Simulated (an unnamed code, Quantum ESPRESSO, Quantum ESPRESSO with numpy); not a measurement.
# Quantum ESPRESSO and the unnamed code on the carriers of SnCl2 (invented, CdI2 type), part 3 of 4

How far can the band-edge numbers of SnCl2 (invented, CdI2 type) be trusted? Compute them twice, with different programs.

Quantum ESPRESSO 7.5 and the unnamed code; DFT PBEsol, scalar-relativistic, plane waves, PseudoDojo norm-conserving pseudopotentials.

So far. Step 4 (Effective masses, Quantum ESPRESSO): The refined gap is 2.057 eV, within a few meV of the value on the ground-state mesh. Step 5 (Transport from the interpolated bands, Quantum ESPRESSO): The thermal density-of-states mass of electrons, 0.68 mₑ, agrees with 0.65 mₑ from the curvature and the valley count.

## (6) Deformation potentials, Quantum ESPRESSO

Levels of different cells share no zero. Differences between bands need none; single edges are taken against the potential at the nuclei and a deep semicore band.

This step gave:

| Item | Value |
| --- | --- |
| modulus for uniform scaling (Voigt) | 10.6 GPa |
| conduction volume potential | -0.895 eV, from the deepest semicore band |
| valence volume potential | -0.371 eV, from the deepest semicore band |
| longitudinal constants | 30, 30, 4.6 GPa, along x, y and z of the run's Cartesian frame, ions relaxed |
| effective acoustic potentials | 1.24, 0.8 eV, electrons and holes, as the scattering model takes them: the volume part, with a shear part where a uniaxial potential or b and d were obtained; below cubic symmetry the r.m.s. over the strain directions that were run, each counted once |
| bulk modulus | 4.4 GPa |
| volume deformation potential of the gap | -0.524 eV, dE_gap/dlnV |
| pressure coefficient of the gap | -313.7 meV/GPa |

Central differences at +-0.01; hydro per unit volume strain; mean over a degenerate set; potential at the nuclei: smooth potential under a Gaussian of 0.2 Å, mean over atoms; neither reference gives absolute potentials. Deformation, by row:

```
strain        band  point  kx (Å⁻¹)  ky (Å⁻¹)  kz (Å⁻¹)  dE/d(strain), from the electrostatic potential at the nuclei (eV)  the same from the deepest semicore band (eV)  lowest branch less the mean (eV)  highest branch less the mean (eV)
 hydro  conduction      A         0         0     -0.51                                                              -1.75                                        -0.895                                 -                                  -
 hydro     valence      H    -1.004         0     -0.51                                                             -1.226                                        -0.371                                 -                                  -
    xx  conduction      A         0         0     -0.51                                                             -2.814                                        -1.669                                 -                                  -
    xx     valence      H    -1.004         0     -0.51                                                             -1.085                                         0.061                                 -                                  -
    zz  conduction      A         0         0     -0.51                                                              0.362                                         0.527                                 -                                  -
    zz     valence      H    -1.004         0     -0.51                                                             -1.292                                        -1.127                                 -                                  -
```

One per cent more volume, by uniform scaling, moves the gap of 2.06 eV by -5 meV.

## (7) Zone-centre phonons and dielectric response, Quantum ESPRESSO

The response to fields and displacements at Γ gives ε∞, the Born charges and the optical modes.

This step: DFT PBEsol, scalar-relativistic, plane waves, PseudoDojo norm-conserving pseudopotentials (Quantum ESPRESSO 7.5).

ph.in reads:

```
phonons
&INPUTPH
  prefix = 'x'
  outdir = './tmp'
  fildyn = 'g.dyn'
  tr2_ph = 1.0d-16
  epsil  = .true.
/
0.000000000 0.000000000 0.000000000
```

scf.in reads:

```
&CONTROL
  calculation = 'scf'
  prefix      = 'x'
  outdir      = './tmp'
  pseudo_dir  = './pseudo'
  tprnfor     = .true.
  tstress     = .true.
/
&SYSTEM
  ibrav       = 0
  nat         = 3
  ntyp        = 2
  ecutwfc     = 72.0
  occupations = 'fixed'
  nbnd        = 16
/
&ELECTRONS
  conv_thr         = 1.0d-12
  mixing_beta      = 0.7
  electron_maxstep = 100
/
ATOMIC_SPECIES
 Sn    118.7100  Sn.upf
 Cl     35.4500  Cl.upf
CELL_PARAMETERS angstrom
     4.172219338    0.000000000    0.000000000
    -2.086109669    3.613247937    0.000000000
     0.000000000    0.000000000    6.154835671
ATOMIC_POSITIONS crystal
 Sn     0.000000000   0.000000000   0.000000000
 Cl     0.333333333   0.666666667   0.245256746
 Cl     0.666666667   0.333333333   0.754743254
K_POINTS automatic
 9 9 4 0 0 0
```

The run is started by

```
OMP_NUM_THREADS=1 mpirun -n 4 ph.x -nk 4 -in ph.in > ph.out
```

The log of the run:

```text
[banner, memory and clock lines left out]
Program PHONON v.7.5

     ./tmp/x.save/

     IMPORTANT: XC functional enforced from input :
     Exchange-correlation= PBESOL
                           (   1   4  10   8   0   0   0)
     Any further DFT definition will be discarded
     Please, verify this is what you really want

     G-vector sticks info

     Reading collected, re-writing distributed wavefunctions in ./tmp/

     Number and degeneracy of irreps per q-point
       N         xq(1)         xq(2)         xq(3)   N irreps
       1   0.000000000   0.000000000   0.000000000       6
        1   2   1   1   2   2

     Calculation of q =    0.0000000   0.0000000   0.0000000

     phonons

     bravais-lattice index     =            0
     lattice parameter (alat)  =       7.8844  a.u.
     unit-cell volume          =     626.1494 (a.u.)^3
     number of atoms/cell      =            3
     number of atomic types    =            2
     kinetic-energy cut-off    =      72.0000  Ry
     charge density cut-off    =     288.0000  Ry
     convergence threshold     =      1.0E-16
     beta                      =       0.7000
     number of iterations used =            4
     Exchange-correlation= PBESOL
                           (   1   4  10   8   0   0   0)

     celldm(1)=    7.88435  celldm(2)=    0.00000  celldm(3)=    0.00000
     celldm(4)=    0.00000  celldm(5)=    0.00000  celldm(6)=    0.00000

     crystal axes: (cart. coord. in units of alat)
               a(1) = (  1.0000  0.0000  0.0000 )
               a(2) = ( -0.5000  0.8660  0.0000 )
               a(3) = (  0.0000  0.0000  1.4752 )

     reciprocal axes: (cart. coord. in units 2 pi/alat)
               b(1) = (  1.0000  0.5774 -0.0000 )
               b(2) = (  0.0000  1.1547  0.0000 )
               b(3) = (  0.0000 -0.0000  0.6779 )

     Atoms inside the unit cell:

     Cartesian axes

     site n.  atom      mass           positions (alat units)
        1  Sn    118.7100   tau(    1) = (    0.00000    0.00000    0.00000  )
        2  Cl     35.4500   tau(    2) = (   -0.00000    0.57735    0.36180  )
        3  Cl     35.4500   tau(    3) = (    0.50000    0.28868    1.11339  )

     Computing dynamical matrix for
                    q = (   0.0000000   0.0000000   0.0000000 )

     13 Sym.Ops. (with q -> -q+G )

     G cutoff =  453.4869  (  51639 G-vectors)     FFT grid: ( 45, 45, 64)
     number of k points=    43
                       cart. coord. in units 2pi/alat
        k(    1) = (   0.0000000   0.0000000   0.0000000), wk =   0.0061728
        k(    2) = (   0.0000000   0.0000000   0.1694692), wk =   0.0123457
        k(    3) = (   0.0000000   0.0000000  -0.3389383), wk =   0.0061728
        k(    4) = (   0.0000000   0.1283001   0.0000000), wk =   0.0370370
        k(    5) = (   0.0000000   0.1283001   0.1694692), wk =   0.0370370
        k(    6) = (   0.0000000   0.1283001  -0.3389383), wk =   0.0370370
        k(    7) = (   0.0000000   0.2566001   0.0000000), wk =   0.0370370
        k(    8) = (   0.0000000   0.2566001   0.1694692), wk =   0.0370370
        k(    9) = (   0.0000000   0.2566001  -0.3389383), wk =   0.0370370
        k(   10) = (   0.0000000   0.3849002   0.0000000), wk =   0.0370370
        k(   11) = (   0.0000000   0.3849002   0.1694692), wk =   0.0370370
        k(   12) = (   0.0000000   0.3849002  -0.3389383), wk =   0.0370370
        k(   13) = (   0.0000000   0.5132002   0.0000000), wk =   0.0370370
        k(   14) = (   0.0000000   0.5132002   0.1694692), wk =   0.0370370
        k(   15) = (   0.0000000   0.5132002  -0.3389383), wk =   0.0370370
        k(   16) = (   0.1111111   0.1924501   0.0000000), wk =   0.0370370
[...]
k(   36) = (   0.3333333   0.5773503  -0.3389383), wk =   0.0123457
        k(   37) = (   0.0000000   0.1283001  -0.1694692), wk =   0.0370370
        k(   38) = (   0.0000000   0.2566001  -0.1694692), wk =   0.0370370
        k(   39) = (   0.0000000   0.3849002  -0.1694692), wk =   0.0370370
        k(   40) = (   0.0000000   0.5132002  -0.1694692), wk =   0.0370370
        k(   41) = (  -0.1111111   0.3207501  -0.1694692), wk =   0.0740741
        k(   42) = (  -0.1111111   0.4490502  -0.1694692), wk =   0.0740741
        k(   43) = (  -0.2222222   0.5132002  -0.1694692), wk =   0.0740741

     PseudoPot. # 1 for Sn read from file:
     ./pseudo/Sn.upf
     Pseudo is Norm-conserving + core correction, Zval = 14.0
     Using radial grid of 1628 points,  6 beta functions with:
                l(1) =   0
                l(2) =   0
                l(3) =   1
                l(4) =   1
                l(5) =   2
                l(6) =   2

     PseudoPot. # 2 for Cl read from file:
     ./pseudo/Cl.upf
     Pseudo is Norm-conserving + core correction, Zval =  7.0
     Using radial grid of 1028 points,  6 beta functions with:
                l(1) =   0
                l(2) =   0
                l(3) =   1
                l(4) =   1
                l(5) =   2
                l(6) =   2

     Mode symmetry, D_3d (-3m)  point group:

     Electric field:
     Dielectric constant
     Born effective charges as d Force / d E

     Atomic displacements:
     There are    6 irreducible representations

     Representation     1      1 modes -  To be done

     Representation     2      2 modes -  To be done

     Representation     3      1 modes -  To be done

     Representation     4      1 modes -  To be done

     Representation     5      2 modes -  To be done

     Representation     6      2 modes -  To be done

     Alpha used in Ewald sum =   2.7000

     Electric Fields Calculation

      thresh= 1.000E-02 alpha_mix =  0.700 |ddv_scf|^2 =  2.444E-06

      thresh= 1.563E-04 alpha_mix =  0.700 |ddv_scf|^2 =  6.269E-06

      thresh= 2.504E-04 alpha_mix =  0.700 |ddv_scf|^2 =  1.857E-08

      thresh= 1.363E-05 alpha_mix =  0.700 |ddv_scf|^2 =  1.291E-09

      thresh= 3.593E-06 alpha_mix =  0.700 |ddv_scf|^2 =  2.534E-10

      thresh= 1.592E-06 alpha_mix =  0.700 |ddv_scf|^2 =  1.901E-11

      thresh= 4.360E-07 alpha_mix =  0.700 |ddv_scf|^2 =  1.262E-13

      thresh= 3.553E-08 alpha_mix =  0.700 |ddv_scf|^2 =  6.455E-15

      thresh= 8.034E-09 alpha_mix =  0.700 |ddv_scf|^2 =  9.215E-16

      thresh= 3.036E-09 alpha_mix =  0.700 |ddv_scf|^2 =  3.186E-17

     End of electric fields calculation

          Dielectric constant in cartesian axis

          (       4.760740813      -0.000000000       0.000000000 )
          (      -0.000000000       4.760740813       0.000000000 )
          (      -0.000000000      -0.000000000       3.087560938 )

          Effective charges (d Force / dE) in cartesian axis without acoustic sum rule applied (asr)

           atom    1  Sn    Mean Z*:        3.27686
      Ex  (        4.15933        0.00000       -0.00000 )
      Ey  (        0.00000        4.15933       -0.00000 )
      Ez  (        0.00000        0.00000        1.51192 )
           atom    2  Cl    Mean Z*:       -1.63817
      Ex  (       -2.07931       -0.00000        0.00000 )
      Ey  (       -0.00000       -2.07931        0.00000 )
      Ez  (        0.00000        0.00000       -0.75588 )
           atom    3  Cl    Mean Z*:       -1.63817
      Ex  (       -2.07931        0.00000       -0.00000 )
      Ey  (        0.00000       -2.07931       -0.00000 )
      Ez  (        0.00000        0.00000       -0.75588 )

          Effective charges Sum: Mean:        0.00053
              0.00071        0.00000        0.00000
             -0.00000        0.00071        0.00000
             -0.00000       -0.00000        0.00017

          Effective charges (d Force / dE) in cartesian axis with asr applied:
           atom    1  Sn    Mean Z*:        3.27668
      E*x (        4.15909        0.00000       -0.00000 )
      E*y (        0.00000        4.15909       -0.00000 )
      E*z (        0.00000       -0.00000        1.51187 )
           atom    2  Cl    Mean Z*:       -1.63834
      E*x (       -2.07955       -0.00000        0.00000 )
      E*y (       -0.00000       -2.07955        0.00000 )
      E*z (        0.00000        0.00000       -0.75593 )
           atom    3  Cl    Mean Z*:       -1.63834
      E*x (       -2.07955        0.00000        0.00000 )
      E*y (        0.00000       -2.07955        0.00000 )
      E*z (        0.00000       -0.00000       -0.75593 )

     Representation #   1 mode #   1

     Self-consistent Calculation

      thresh= 1.000E-02 alpha_mix =  0.700 |ddv_scf|^2 =  1.021E-05

      thresh= 3.195E-04 alpha_mix =  0.700 |ddv_scf|^2 =  1.050E-05

      thresh= 3.240E-04 alpha_mix =  0.700 |ddv_scf|^2 =  3.268E-08

      thresh= 1.808E-05 alpha_mix =  0.700 |ddv_scf|^2 =  4.881E-10

      thresh= 2.209E-06 alpha_mix =  0.700 |ddv_scf|^2 =  5.193E-11

      thresh= 7.206E-07 alpha_mix =  0.700 |ddv_scf|^2 =  1.206E-13

[...]
End of self-consistent calculation

     Convergence has been achieved

     Representation #   2 modes #   2   3

     Self-consistent Calculation

[...]
End of self-consistent calculation

     Convergence has been achieved

     Representation #   3 mode #   4

     Self-consistent Calculation

[...]
End of self-consistent calculation

     Convergence has been achieved

     Representation #   4 mode #   5

     Self-consistent Calculation

[...]
End of self-consistent calculation

     Convergence has been achieved

     Representation #   5 modes #   6   7

     Self-consistent Calculation

[...]
End of self-consistent calculation

     Convergence has been achieved

     Representation #   6 modes #   8   9

     Self-consistent Calculation

      thresh= 1.000E-02 alpha_mix =  0.700 |ddv_scf|^2 =  2.488E-06

      thresh= 1.577E-04 alpha_mix =  0.700 |ddv_scf|^2 =  1.419E-06

      thresh= 1.191E-04 alpha_mix =  0.700 |ddv_scf|^2 =  8.048E-10

      thresh= 2.837E-06 alpha_mix =  0.700 |ddv_scf|^2 =  9.648E-11

      thresh= 9.823E-07 alpha_mix =  0.700 |ddv_scf|^2 =  6.753E-12

      thresh= 2.599E-07 alpha_mix =  0.700 |ddv_scf|^2 =  2.403E-14

      thresh= 1.550E-08 alpha_mix =  0.700 |ddv_scf|^2 =  1.883E-15

      thresh= 4.339E-09 alpha_mix =  0.700 |ddv_scf|^2 =  1.580E-17

     End of self-consistent calculation

     Convergence has been achieved

     Number of q in the star =    1
     List of q in the star:
          1   0.000000000   0.000000000   0.000000000

          Dielectric constant in cartesian axis

          (       4.760740813      -0.000000000       0.000000000 )
          (      -0.000000000       4.760740813       0.000000000 )
          (      -0.000000000      -0.000000000       3.087560938 )

          Effective charges (d Force / dE) in cartesian axis without acoustic sum rule applied (asr)

           atom    1  Sn    Mean Z*:        3.27686
      Ex  (        4.15933        0.00000       -0.00000 )
      Ey  (        0.00000        4.15933       -0.00000 )
      Ez  (        0.00000        0.00000        1.51192 )
           atom    2  Cl    Mean Z*:       -1.63817
      Ex  (       -2.07931       -0.00000        0.00000 )
      Ey  (       -0.00000       -2.07931        0.00000 )
      Ez  (        0.00000        0.00000       -0.75588 )
           atom    3  Cl    Mean Z*:       -1.63817
      Ex  (       -2.07931        0.00000       -0.00000 )
      Ey  (        0.00000       -2.07931       -0.00000 )
      Ez  (        0.00000        0.00000       -0.75588 )

          Effective charges Sum: Mean:        0.00053
              0.00071        0.00000        0.00000
             -0.00000        0.00071        0.00000
             -0.00000       -0.00000        0.00017

          Effective charges (d Force / dE) in cartesian axis with asr applied:
           atom    1  Sn    Mean Z*:        3.27668
      E*x (        4.15909        0.00000       -0.00000 )
      E*y (        0.00000        4.15909       -0.00000 )
      E*z (        0.00000       -0.00000        1.51187 )
           atom    2  Cl    Mean Z*:       -1.63834
      E*x (       -2.07955       -0.00000        0.00000 )
      E*y (       -0.00000       -2.07955        0.00000 )
      E*z (        0.00000        0.00000       -0.75593 )
           atom    3  Cl    Mean Z*:       -1.63834
      E*x (       -2.07955        0.00000        0.00000 )
      E*y (        0.00000       -2.07955        0.00000 )
      E*z (        0.00000       -0.00000       -0.75593 )

     Diagonalizing the dynamical matrix

     q = (    0.000000000   0.000000000   0.000000000 )

 **************************************************************************
     freq (    1) =      -0.235448 [THz] =      -7.853690 [cm-1]
     freq (    2) =      -0.201880 [THz] =      -6.733981 [cm-1]
     freq (    3) =      -0.201880 [THz] =      -6.733981 [cm-1]
     freq (    4) =       2.003282 [THz] =      66.822311 [cm-1]
     freq (    5) =       2.003282 [THz] =      66.822311 [cm-1]
     freq (    6) =       4.440140 [THz] =     148.107143 [cm-1]
     freq (    7) =       4.440140 [THz] =     148.107143 [cm-1]
     freq (    8) =       5.285237 [THz] =     176.296544 [cm-1]
     freq (    9) =       5.594902 [THz] =     186.625830 [cm-1]
 **************************************************************************

     Mode symmetry, D_3d (-3m)  point group:

     freq (   1-   1) =         -7.9  [cm-1]   --> A_2u L_2'       I
     freq (   2-   3) =         -6.7  [cm-1]   --> E_u  L_3'       I
     freq (   4-   5) =         66.8  [cm-1]   --> E_u  L_3'       I
     freq (   6-   7) =        148.1  [cm-1]   --> E_g  L_3        R
     freq (   8-   8) =        176.3  [cm-1]   --> A_1g L_1        R
     freq (   9-   9) =        186.6  [cm-1]   --> A_2u L_2'       I
```

ε∞:

```
4.76 0.00 0.00
0.00 4.76 0.00
0.00 0.00 3.09
```

Born charge (rows field, columns displacement), before the sum rule (e), principal values of the symmetric part by kind of site:

```
atom  atoms with these values    low  middle   high   mean
 Sn1                        1   1.51    4.16   4.16   3.28
 Cl2                        2  -2.08   -2.08  -0.76  -1.64
```

In full for Sn1:

```
4.16 0.00 0.00
0.00 4.16 0.00
0.00 0.00 1.51
```

Normalised displacements of the dynamical-matrix file; no sum rule. The modes at Γ (shares of kinetic energy by element, %) (negative means imaginary):

```csv
mode,frequency (cm⁻¹),symmetry,Sn %,Cl %
1,-7.9,A_2u L_2' I,63,37
2,-6.7,E_u L_3' I,64,36
3,-6.7,E_u L_3' I,64,36
4,66.8,E_u L_3' I,36,64
5,66.8,E_u L_3' I,36,64
6,148.1,E_g L_3 R,0,100
7,148.1,E_g L_3 R,0,100
8,176.3,A_1g L_1 R,0,100
9,186.6,A_2u L_2' I,37,63
```

Displacements in mode 5 (66.8 cm⁻¹), the largest set to 1:
```
Sn1  0.58  0.00  0.00
Cl2 -1.00  0.00  0.00
Cl3 -1.00  0.00  0.00
```

Displacements in mode 7 (148.1 cm⁻¹), the largest set to 1:
```
Sn1  0.00  0.00  0.00
Cl2  1.00  0.00  0.00
Cl3 -1.00  0.00  0.00
```

The principal values of the ε∞ are 3.09, 4.76 and 4.76. Mean Born charge (rows field, columns displacement), before the sum rule: Sn1 3.28, Cl2 -1.64 e.

(Continued in part 4 of 4.)

[Launcher and loader lines and one remark on files are left out of these logs.]

[Logs are printed without paths, hosts, clocks, repeated set-up lines and the standing remarks that a program may print on its own settings, such as how far it seeks lower states.]

[Hosts, paths, dates, database ids (printed as entryN), source tags and the programs' standing remarks are cut or masked in the printed files.]
